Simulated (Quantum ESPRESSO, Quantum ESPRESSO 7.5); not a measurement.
# KTaO3, cubic perovskite type, strained in the (001) plane: a series in biaxial strain in the plane

Aim: how the results for KTaO3, cubic perovskite type, strained in the (001) plane change with biaxial strain in the plane.

Calculated with Quantum ESPRESSO 7.5; plane-wave DFT, PBE, JTH PAW pseudopotentials.

This is a report of a sequence of runs, with most program output left out.

**1. The structure**

Symmetry: Pm-3m, No. 221, cubic system. Conventional cell: a = 4.030 Å, b = 4.030 Å, c = 4.030 Å, α = 90.00°, β = 90.00°, γ = 90.00°. K has 12 O at 2.85 Å nearest. Nearest to O lie 2 Ta at 2.02 Å and 4 K at 2.85 Å. Nearest to Ta lie 6 O at 2.02 Å. Farther neighbours and most contacts between anions are not listed.

Coordinates:

```cif
data_structure
_symmetry_space_group_name_H-M 'Pm-3m'
_symmetry_Int_Tables_number 221
_cell_length_a 4.0300
_cell_length_b 4.0300
_cell_length_c 4.0300
_cell_angle_alpha 90.000
_cell_angle_beta 90.000
_cell_angle_gamma 90.000
_cell_volume 65.45
loop_
_atom_site_label
_atom_site_type_symbol
_atom_site_symmetry_multiplicity
_atom_site_Wyckoff_symbol
_atom_site_fract_x
_atom_site_fract_y
_atom_site_fract_z
_atom_site_occupancy
K1 K 1 a 0.00000 0.00000 0.00000 1
O1 O 3 c 0.50000 0.50000 0.00000 1
Ta1 Ta 1 b 0.50000 0.50000 0.50000 1
```

Set-up: The cubic cell is relaxed first; each member is held at its strain in the plane while the axis along [001] relaxes. pwcond (ikind = 0) gives the complex bands along [001] at three points across. Fixed occupations.

Members -2, -1, 0, 1 and 2 took the same steps and show in the table alone.

**2. Relaxing cell and ions of the reference**

The bulk crystal is relaxed in cell and atoms; the members are built on its lattice constants.

ref.vc.in

```
&control
  prefix = 'ref.vc'
  outdir = './out'
  pseudo_dir = './pseudo'
  nstep = 40
  forc_conv_thr = 0.001
  calculation = 'vc-relax'
/
&system
  ibrav = 0
  nat = 5
  ntyp = 3
  ecutwfc = 56
  ecutrho = 448
  occupations = 'fixed'
/
&electrons
  conv_thr = 1e-10
  mixing_beta = 0.6
  electron_maxstep = 120
/
&ions
/
&cell
  press_conv_thr = 0.2
/
ATOMIC_SPECIES
  K   39.0983  K.GGA_PBE-JTH.UPF
  O   15.9990  O.GGA_PBE-JTH.UPF
  Ta  180.9479  Ta.GGA_PBE-JTH.UPF
CELL_PARAMETERS angstrom
  4.03000000000000 0.00000000000000 0.00000000000000
  0.00000000000000 4.03000000000000 0.00000000000000
  0.00000000000000 0.00000000000000 4.03000000000000
ATOMIC_POSITIONS crystal
  K   0.000000000000 0.000000000000 0.000000000000
  O   0.500000000000 0.500000000000 0.000000000000
  Ta  0.500000000000 0.500000000000 0.500000000000
  O   0.500000000000 0.000000000000 0.500000000000
  O   0.000000000000 0.500000000000 0.500000000000
K_POINTS automatic
  6 6 6 0 0 0
```

Started as:

```sh
> OMP_NUM_THREADS=1 mpirun -n 4 pw.x -nk 4 -in ref.vc.in > ref.vc.out
```

Run time: 62 s. Hardware: 4 MPI ranks of Intel Xeon Platinum 8559C (Emerald Rapids), shared host; peak memory 0.7 GiB.

Relaxation path:

```tsv
step	energy less that of the first step (eV)	largest force (eV/Å)	volume (Å³)
1	0.0000	0.0000	65.45
2	-0.0023	0.0000	64.97
3	-0.0023	0.0000	64.95
4	-0.0008	0.0000	64.95
```

```tsv
conventional cell, symmetrised	before	after	change
a (Å)	4.030	4.020	-0.3 %
b (Å)	4.030	4.020	-0.3 %
c (Å)	4.030	4.020	-0.3 %
volume (Å³/atom)	13.09	12.99	-0.8 %
```

Final coordinates:

```xyz
5
Lattice="4.0197 0.0000 0.0000 0.0000 4.0197 0.0000 0.0000 0.0000 4.0197" Properties=species:S:1:pos:R:3 pbc="T T T"
K     0.0000    0.0000    0.0000
O     2.0098    2.0098    0.0000
Ta    2.0098    2.0098    2.0098
O     2.0098    0.0000    2.0098
O     0.0000    2.0098    2.0098
```

 The last row is no step: it is a fresh SCF in the final cell with a new plane-wave basis, +1 meV from the row before.

This step gave:

```
free energy                    : -13138.9733 eV
valence top, on the run's zero : 8.407 eV
```

**3. Variable-cell relaxation, -4 %**

What the set-up leaves free in this member is relaxed.

m0.relax.in is the input of step 2 with these lines changed:

```diff
@@ -1,3 +1,3 @@
 &control
-  prefix = 'ref.vc'
+  prefix = 'm0.relax'
   outdir = './out'
@@ -24,3 +24,4 @@
 &cell
-  press_conv_thr = 0.2
+  cell_dofree = 'z'
+  press_conv_thr = 0.3
 /
@@ -31,5 +32,5 @@
 CELL_PARAMETERS angstrom
-  4.03000000000000 0.00000000000000 0.00000000000000
-  0.00000000000000 4.03000000000000 0.00000000000000
-  0.00000000000000 0.00000000000000 4.03000000000000
+  3.85887569952000 0.00000000000000 0.00000000000000
+  0.00000000000000 3.85887569952000 0.00000000000000
+  0.00000000000000 0.00000000000000 4.01966218700000
 ATOMIC_POSITIONS crystal
```

Started as:

```sh
> OMP_NUM_THREADS=1 mpirun -n 4 pw.x -nk 4 -in m0.relax.in > m0.relax.out
```

The job ended after 79 s (4 MPI ranks; peak memory 0.67 GiB).

Step by step:

```tsv
step	energy less that of the first step (eV)	largest force (eV/Å)	volume (Å³)
1	0.0000	0.0000	59.86
2	-0.0191	0.0000	60.57
3	-0.0204	0.0000	60.80
4	-0.0204	0.0000	60.82
5	-0.0233	0.0000	60.82
```

```tsv
conventional cell, symmetrised	before	after	change
a (Å)	3.859	3.859	+0.0 %
b (Å)	3.859	3.859	+0.0 %
c (Å)	4.020	4.084	+1.6 %
volume (Å³/atom)	11.97	12.16	+1.6 %
```

Final coordinates:

```cif
data_structure
_symmetry_space_group_name_H-M 'P 1'
_symmetry_Int_Tables_number 1
_cell_length_a 3.8589
_cell_length_b 3.8589
_cell_length_c 4.0841
_cell_angle_alpha 90.000
_cell_angle_beta 90.000
_cell_angle_gamma 90.000
_cell_volume 60.82
loop_
_atom_site_label
_atom_site_type_symbol
_atom_site_fract_x
_atom_site_fract_y
_atom_site_fract_z
_atom_site_occupancy
K1 K 0.00000 0.00000 0.00000 1
O2 O 0.50000 0.50000 0.00000 1
Ta3 Ta 0.50000 0.50000 0.50000 1
O4 O 0.50000 0.00000 0.50000 1
O5 O 0.00000 0.50000 0.50000 1
```

 The last row is no step: it is a fresh SCF in the final cell with a new plane-wave basis, -3 meV from the row before.

This step gave:

```
free energy                    : -13138.6128 eV
valence top, on the run's zero : 9.355 eV
```

**4. Self-consistent run, -4 %**

The self-consistent run of this member.

m0.scf.in

```
&control
  prefix = 'm0.scf'
  outdir = './out'
  pseudo_dir = './pseudo'
  calculation = 'scf'
  tprnfor = .true.
/
&system
  ibrav = 0
  nat = 5
  ntyp = 3
  ecutwfc = 45
  ecutrho = 360
  occupations = 'fixed'
  nbnd = 24
/
&electrons
  conv_thr = 1e-09
  mixing_beta = 0.6
  electron_maxstep = 120
/
ATOMIC_SPECIES
  K   39.0983  K.GGA_PBE-JTH.UPF
  O   15.9990  O.GGA_PBE-JTH.UPF
  Ta  180.9479  Ta.GGA_PBE-JTH.UPF
CELL_PARAMETERS angstrom
  3.85887570000000 0.00000000000000 0.00000000000000
  0.00000000000000 3.85887570000000 0.00000000000000
  0.00000000000000 0.00000000000000 4.08412320900000
ATOMIC_POSITIONS crystal
  K   0.000000000000 0.000000000000 0.000000000000
  O   0.500000000000 0.500000000000 0.000000000000
  Ta  0.500000000000 0.500000000000 0.500000000000
  O   0.500000000000 0.000000000000 0.500000000000
  O   0.000000000000 0.500000000000 0.500000000000
K_POINTS automatic
  6 6 6 0 0 0
```

Started as:

```sh
> OMP_NUM_THREADS=1 mpirun -n 4 pw.x -nk 4 -in m0.scf.in > m0.scf.out
```

The job ended after 11 s (4 MPI ranks; peak memory 0.47 GiB; 44 s of CPU time).

This step gave:

| Item | Value |
| --- | --- |
| free energy | -13138.5591 eV |
| valence top, on the run's zero | 9.356 eV |
| conduction bottom, on the run's zero | 11.56 eV |
| gap by band count | 2.203 eV |

**5. Complex bands with pwcond.x, -4 %**

pwcond with ikind = 0 solves for the decaying states at each energy.

m0.cbs.in

```
&inputcond
  outdir = './out'
  prefixl = 'm0.scf'
  band_file = 'm0.cbs'
  ikind = 0
  ewind = 4.0
  epsproj = 1e-05
  nz1 = 7
  energy0 = 4.5
  denergy = -0.1
/
3
  0.00000000 0.00000000 1.00000000
  0.50000000 0.00000000 1.00000000
  0.50000000 0.50000000 1.00000000
56
```

Started as:

```sh
> OMP_NUM_THREADS=1 mpirun -n 4 pwcond.x -in m0.cbs.in > m0.cbs.out
```

The job ended after 2 min (4 MPI ranks; peak memory 0.33 GiB).

K across = (0, 0) in the cell's reciprocal vectors; values within 0.0025 1/Å of each other count once, columns are sorted by size at each energy, a dash where no further value was kept. The Im kz of the slowest decaying states by energy, zero at the highest filled level of the SCF mesh:

```tsv
energy (eV)	decay 1 (Å⁻¹)	decay 2 (Å⁻¹)	decay 3 (Å⁻¹)
-1.00	0.166	0.412	0.43
-0.70	0.503	0.537	0.555
-0.50	0.089	0.099	0.544
-0.20	0.155	0.193	0.589
0.00	0.18	0.221	0.606
0.30	0.207	0.242	0.619
0.60	0.227	0.249	0.63
0.80	0.238	0.247	0.635
1.10	0.236	0.251	0.641
1.40	0.214	0.261	0.644
1.60	0.193	0.266	0.644
1.90	0.144	0.272	0.644
2.10	0.087	0.274	0.516
2.40	0.277	0.638	0.692
2.70	0.277	0.563	0.631
2.90	0.276	0.626	0.66
3.20	0.274	0.617	0.679
3.50	0.27	0.605	0.67
3.70	0.265	0.596	0.663
4.00	0.258	0.581	0.652
4.20	0.251	0.57	0.642
4.50	0.24	0.551	0.627
```

K across = (1/2, 0) in the cell's reciprocal vectors; values within 0.0025 1/Å of each other count once, columns are sorted by size at each energy, a dash where no further value was kept. The Im kz of the slowest decaying states by energy, zero at the highest filled level of the SCF mesh:

```tsv
energy (eV)	decay 1 (Å⁻¹)	decay 2 (Å⁻¹)	decay 3 (Å⁻¹)
-1.00	0.575	0.739	0.798
-0.80	0.082	0.624	0.793
-0.60	0.136	0.144	0.665
-0.40	0.169	0.2	0.7
-0.20	0.193	0.233	0.73
-0.10	0.203	0.244	0.743
0.00	0.154	0.212	0.253
0.10	0.22	0.229	0.261
0.30	0.234	0.27	0.337
0.50	0.246	0.275	0.428
0.70	0.256	0.275	0.528
0.90	0.265	0.272	0.657
1.10	0.264	0.272	0.666
1.30	0.253	0.278	0.672
1.50	0.237	0.283	0.675
1.70	0.216	0.288	0.677
1.80	0.204	0.289	0.677
2.00	0.172	0.292	0.676
2.20	0.126	0.294	0.674
2.40	0.024	0.296	0.67
2.60	0.296	0.665	0.892
2.80	0.296	0.659	0.89
3.00	0.295	0.652	0.887
3.20	0.294	0.643	0.884
3.40	0.292	0.633	0.88
3.60	0.289	0.622	0.876
3.70	0.287	0.616	0.874
3.90	0.283	0.603	0.869
4.10	0.278	0.587	0.863
4.30	0.273	0.57	0.857
4.50	0.266	0.55	0.851
```

K across = (1/2, 1/2) in the cell's reciprocal vectors; values within 0.0025 1/Å of each other count once, columns are sorted by size at each energy, a dash where no further value was kept. The Im kz of the slowest decaying states by energy, zero at the highest filled level of the SCF mesh:

```tsv
energy (eV)	decay 1 (Å⁻¹)	decay 2 (Å⁻¹)	decay 3 (Å⁻¹)
-1.00	0.167	0.764	1.25
-0.90	0.18	0.77	1.21
-0.70	0.2	0.779	1.13
-0.60	0.21	0.783	1.08
-0.40	0.226	0.791	0.939
-0.30	0.233	0.795	0.831
-0.10	0.246	0.802	1.29
0.00	0.026	0.252	0.661
0.20	0.221	0.262	0.812
0.30	0.267	0.814	0.974
0.50	0.276	0.338	0.82
0.60	0.279	0.367	0.822
0.80	0.286	0.417	0.826
0.90	0.29	0.439	0.828
1.10	0.295	0.479	0.832
1.20	0.298	0.497	0.833
1.40	0.302	0.531	0.836
1.50	0.304	0.546	0.837
1.70	0.307	0.575	0.839
1.80	0.309	0.589	0.84
2.00	0.311	0.615	0.841
2.10	0.312	0.627	0.841
2.30	0.313	0.65	0.842
2.40	0.314	0.662	0.842
2.60	0.314	0.683	0.841
2.70	0.314	0.693	0.841
2.90	0.314	0.712	0.84
3.00	0.313	0.721	0.84
3.20	0.312	0.738	0.838
3.30	0.311	0.745	0.837
3.50	0.309	0.76	0.834
3.60	0.307	0.766	0.82
3.80	0.304	0.768	0.778
3.90	0.302	0.743	0.783
4.10	0.298	0.691	0.793
4.20	0.296	0.665	0.796
4.40	0.291	0.612	0.803
4.50	0.288	0.584	0.806
```

**6. Variable-cell relaxation, -3 %**

m1.relax.in

```
&control
  prefix = 'm1.relax'
  outdir = './out'
  pseudo_dir = './pseudo'
  nstep = 40
  forc_conv_thr = 0.001
  calculation = 'vc-relax'
/
&system
  ibrav = 0
  nat = 5
  ntyp = 3
  ecutwfc = 56
  ecutrho = 448
  occupations = 'fixed'
/
&electrons
  conv_thr = 1e-10
  mixing_beta = 0.6
  electron_maxstep = 120
/
&ions
/
&cell
  cell_dofree = 'z'
  press_conv_thr = 0.3
/
ATOMIC_SPECIES
  K   39.0983  K.GGA_PBE-JTH.UPF
  O   15.9990  O.GGA_PBE-JTH.UPF
  Ta  180.9479  Ta.GGA_PBE-JTH.UPF
CELL_PARAMETERS angstrom
  3.89907232139000 0.00000000000000 0.00000000000000
  0.00000000000000 3.89907232139000 0.00000000000000
  0.00000000000000 0.00000000000000 4.01966218700000
ATOMIC_POSITIONS crystal
  K   0.000000000000 0.000000000000 0.000000000000
  O   0.500000000000 0.500000000000 0.000000000000
  Ta  0.500000000000 0.500000000000 0.500000000000
  O   0.500000000000 0.000000000000 0.500000000000
  O   0.000000000000 0.500000000000 0.500000000000
K_POINTS automatic
  6 6 6 0 0 0
```

Started as:

```sh
> OMP_NUM_THREADS=1 mpirun -n 4 pw.x -nk 4 -in m1.relax.in > m1.relax.out
```

Wall time 81 s (4 MPI ranks); peak memory 0.69 GiB; 5.4 min of CPU time.

Relaxation path:

```tsv
step	energy less that of the first step (eV)	largest force (eV/Å)	volume (Å³)
1	0.0000	0.0000	61.11
2	-0.0103	0.0000	61.64
3	-0.0111	0.0000	61.82
4	-0.0111	0.0000	61.83
5	-0.0133	0.0000	61.83
```

```tsv
conventional cell, symmetrised	before	after	change
a (Å)	3.899	3.899	-0.0 %
b (Å)	3.899	3.899	-0.0 %
c (Å)	4.020	4.067	+1.2 %
volume (Å³/atom)	12.22	12.37	+1.2 %
```

Final coordinates:

```xyz
5
Lattice="3.8991 0.0000 0.0000 0.0000 3.8991 0.0000 0.0000 0.0000 4.0669" Properties=species:S:1:pos:R:3 pbc="T T T"
K     0.0000    0.0000    0.0000
O     1.9495    1.9495    0.0000
Ta    1.9495    1.9495    2.0334
O     1.9495    0.0000    2.0334
O     0.0000    1.9495    2.0334
```

 The last row is no step: it is a fresh SCF in the final cell with a new plane-wave basis, -2 meV from the row before.

Read from the output:

| Property | Result |
| --- | --- |
| free energy | -13138.7753 eV |
| valence top, on the run's zero | 9.110 eV |

**7. Self-consistent run, -3 %**

m1.scf.in

```
&control
  prefix = 'm1.scf'
  outdir = './out'
  pseudo_dir = './pseudo'
  calculation = 'scf'
  tprnfor = .true.
/
&system
  ibrav = 0
  nat = 5
  ntyp = 3
  ecutwfc = 45
  ecutrho = 360
  occupations = 'fixed'
  nbnd = 24
/
&electrons
  conv_thr = 1e-09
  mixing_beta = 0.6
  electron_maxstep = 120
/
ATOMIC_SPECIES
  K   39.0983  K.GGA_PBE-JTH.UPF
  O   15.9990  O.GGA_PBE-JTH.UPF
  Ta  180.9479  Ta.GGA_PBE-JTH.UPF
CELL_PARAMETERS angstrom
  3.89907232100000 0.00000000000000 0.00000000000000
  0.00000000000000 3.89907232100000 0.00000000000000
  0.00000000000000 0.00000000000000 4.06686753000000
ATOMIC_POSITIONS crystal
  K   0.000000000000 0.000000000000 0.000000000000
  O   0.500000000000 0.500000000000 0.000000000000
  Ta  0.500000000000 0.500000000000 0.500000000000
  O   0.500000000000 0.000000000000 0.500000000000
  O   0.000000000000 0.500000000000 0.500000000000
K_POINTS automatic
  6 6 6 0 0 0
```

Started as:

```sh
> OMP_NUM_THREADS=1 mpirun -n 4 pw.x -nk 4 -in m1.scf.in > m1.scf.out
```

It took 11 s on 4 MPI ranks; peak memory 0.47 GiB; 44 s of CPU time.

Numbers from this step:

```
free energy                          : -13138.7218 eV
valence top, on the run's zero       : 9.111 eV
conduction bottom, on the run's zero : 11.30 eV
gap by band count                    : 2.189 eV
```

**8. Complex band structure, -3 %**

m1.cbs.in is the input of step 5 with these lines changed:

```diff
@@ -2,4 +2,4 @@
   outdir = './out'
-  prefixl = 'm0.scf'
-  band_file = 'm0.cbs'
+  prefixl = 'm1.scf'
+  band_file = 'm1.cbs'
   ikind = 0
```

Started as:

```sh
> OMP_NUM_THREADS=1 mpirun -n 4 pwcond.x -in m1.cbs.in > m1.cbs.out
```

The job ended after 2 min (4 MPI ranks; peak memory 0.34 GiB).

K across = (0, 0) in the cell's reciprocal vectors; values within 0.0025 1/Å of each other count once, columns are sorted by size at each energy, a dash where no further value was kept. The Im kz of the slowest decaying states by energy, zero at the highest filled level of the SCF mesh:

```tsv
energy (eV)	decay 1 (Å⁻¹)	decay 2 (Å⁻¹)	decay 3 (Å⁻¹)
-1.00	0.132	0.365	0.452
-0.80	0.39	0.444	0.53
-0.60	0.063	0.499	0.55
-0.40	0.122	0.155	0.54
-0.20	0.156	0.2	0.571
-0.10	0.169	0.214	0.584
0.00	0.181	0.224	0.594
0.10	0.191	0.233	0.599
0.30	0.209	0.243	0.609
0.50	0.223	0.248	0.617
0.70	0.235	0.248	0.623
0.90	0.243	0.628	0.663
1.10	0.234	0.253	0.631
1.30	0.221	0.26	0.634
1.50	0.202	0.266	0.635
1.70	0.176	0.27	0.635
1.80	0.16	0.272	0.635
2.00	0.115	0.275	0.573
2.20	0.278	0.289	0.632
2.40	0.182	0.279	0.629
2.60	0.28	0.508	0.624
2.80	0.279	0.62	0.626
3.00	0.278	0.614	0.68
3.20	0.277	0.607	0.676
3.40	0.274	0.599	0.671
3.60	0.271	0.59	0.664
3.70	0.269	0.585	0.661
3.90	0.264	0.575	0.654
4.10	0.258	0.564	0.646
4.30	0.252	0.551	0.637
4.50	0.244	0.538	0.626
```

**9. Relaxing cell and ions, 3 %**

m7.relax.in

```
&control
  prefix = 'm7.relax'
  outdir = './out'
  pseudo_dir = './pseudo'
  nstep = 40
  forc_conv_thr = 0.001
  calculation = 'vc-relax'
/
&system
  ibrav = 0
  nat = 5
  ntyp = 3
  ecutwfc = 56
  ecutrho = 448
  occupations = 'fixed'
/
&electrons
  conv_thr = 1e-10
  mixing_beta = 0.6
  electron_maxstep = 120
/
&ions
/
&cell
  cell_dofree = 'z'
  press_conv_thr = 0.3
/
ATOMIC_SPECIES
  K   39.0983  K.GGA_PBE-JTH.UPF
  O   15.9990  O.GGA_PBE-JTH.UPF
  Ta  180.9479  Ta.GGA_PBE-JTH.UPF
CELL_PARAMETERS angstrom
  4.14025205261000 0.00000000000000 0.00000000000000
  0.00000000000000 4.14025205261000 0.00000000000000
  0.00000000000000 0.00000000000000 4.01966218700000
ATOMIC_POSITIONS crystal
  K   0.000000000000 0.000000000000 0.000000000000
  O   0.500000000000 0.500000000000 0.000000000000
  Ta  0.500000000000 0.500000000000 0.500000000000
  O   0.500000000000 0.000000000000 0.500000000000
  O   0.000000000000 0.500000000000 0.500000000000
K_POINTS automatic
  6 6 6 0 0 0
```

Started as:

```sh
> OMP_NUM_THREADS=1 mpirun -n 4 pw.x -nk 4 -in m7.relax.in > m7.relax.out
```

Wall time 95 s (4 MPI ranks); peak memory 0.74 GiB; 6.3 min of CPU time.

The steps of the relaxation:

```tsv
step	energy less that of the first step (eV)	largest force (eV/Å)	volume (Å³)
1	0.0000	0.0000	68.90
2	-0.0080	0.0000	68.43
3	-0.0089	0.0000	68.20
4	-0.0089	0.0000	68.21
5	-0.0071	0.0000	68.21
```

```tsv
conventional cell, symmetrised	before	after	change
a (Å)	4.140	4.140	+0.0 %
b (Å)	4.140	4.140	+0.0 %
c (Å)	4.020	3.979	-1.0 %
volume (Å³/atom)	13.78	13.64	-1.0 %
```

The relaxed structure:

```xyz
5
Lattice="4.1403 0.0000 0.0000 0.0000 4.1403 0.0000 0.0000 0.0000 3.9794" Properties=species:S:1:pos:R:3 pbc="T T T"
K     0.0000    0.0000    0.0000
O     2.0701    2.0701    0.0000
Ta    2.0701    2.0701    1.9897
O     2.0701    0.0000    1.9897
O     0.0000    2.0701    1.9897
```

 The last row is no step: it is a fresh SCF in the final cell with a new plane-wave basis, +2 meV from the row before.

This step gave:

```
free energy                    : -13138.8297 eV
valence top, on the run's zero : 7.803 eV
```

**10. Ground state, 3 %**

m7.scf.in

```
&control
  prefix = 'm7.scf'
  outdir = './out'
  pseudo_dir = './pseudo'
  calculation = 'scf'
  tprnfor = .true.
/
&system
  ibrav = 0
  nat = 5
  ntyp = 3
  ecutwfc = 45
  ecutrho = 360
  occupations = 'fixed'
  nbnd = 24
/
&electrons
  conv_thr = 1e-09
  mixing_beta = 0.6
  electron_maxstep = 120
/
ATOMIC_SPECIES
  K   39.0983  K.GGA_PBE-JTH.UPF
  O   15.9990  O.GGA_PBE-JTH.UPF
  Ta  180.9479  Ta.GGA_PBE-JTH.UPF
CELL_PARAMETERS angstrom
  4.14025205300000 0.00000000000000 0.00000000000000
  0.00000000000000 4.14025205300000 0.00000000000000
  0.00000000000000 0.00000000000000 3.97939192600000
ATOMIC_POSITIONS crystal
  K   0.000000000000 0.000000000000 0.000000000000
  O   0.500000000000 0.500000000000 0.000000000000
  Ta  0.500000000000 0.500000000000 0.500000000000
  O   0.500000000000 0.000000000000 0.500000000000
  O   0.000000000000 0.500000000000 0.500000000000
K_POINTS automatic
  6 6 6 0 0 0
```

Started as:

```sh
> OMP_NUM_THREADS=1 mpirun -n 4 pw.x -nk 4 -in m7.scf.in > m7.scf.out
```

Wall time 15 s (4 MPI ranks); peak memory 0.44 GiB.

Read from the output:

```
free energy                          : -13138.7767 eV
valence top, on the run's zero       : 7.804 eV
conduction bottom, on the run's zero : 9.746 eV
gap by band count                    : 1.942 eV
```

**11. Complex bands with pwcond.x, 3 %**

m7.cbs.in is the input of step 8 with these lines changed:

```diff
@@ -2,4 +2,4 @@
   outdir = './out'
-  prefixl = 'm1.scf'
-  band_file = 'm1.cbs'
+  prefixl = 'm7.scf'
+  band_file = 'm7.cbs'
   ikind = 0
```

Started as:

```sh
> OMP_NUM_THREADS=1 mpirun -n 4 pwcond.x -in m7.cbs.in > m7.cbs.out
```

Run time: 2.2 min. Hardware: 4 MPI ranks; peak memory 0.34 GiB.

K across = (0, 0) in the cell's reciprocal vectors; values within 0.0025 1/Å of each other count once, columns are sorted by size at each energy, a dash where no further value was kept. Im kz of the slowest decaying states against energy, zero at the highest filled level of the SCF mesh:

```tsv
energy (eV)	decay 1 (Å⁻¹)	decay 2 (Å⁻¹)	decay 3 (Å⁻¹)
-1.00	0.102	0.399	0.587
-0.70	0.255	0.447	1.02
-0.50	0.107	0.188	0.368
-0.20	0.171	0.228	0.463
0.00	0.197	0.24	0.506
0.30	0.224	0.246	0.544
0.60	0.243	0.559	0.586
0.80	0.236	0.254	0.566
1.10	0.217	0.266	0.574
1.40	0.186	0.276	0.578
1.60	0.157	0.28	0.579
1.90	0.08	0.26	0.285
2.10	0.288	0.574	0.658
2.40	0.29	0.54	0.568
2.70	0.291	0.558	0.662
2.90	0.29	0.55	0.66
3.20	0.287	0.535	0.657
3.50	0.283	0.517	0.651
3.70	0.279	0.502	0.646
4.00	0.272	0.477	0.636
4.20	0.266	0.457	0.628
4.50	0.255	0.422	0.613
```

(Part 1 of 2 ends here.)

[Logs are printed without paths, hosts, clocks, repeated set-up lines and the standing remarks that a program may print on its own settings, such as how far it seeks lower states.]

[Hosts, paths, dates, database ids (printed as entryN), source tags and the programs' standing remarks are cut or masked in the printed files.]

[Maps of the electrostatic potential energy from the unnamed code leave out the sawtooth potential of an applied field or a dipole correction, so their vacuum need not be flat; planar profiles and work functions include it.]
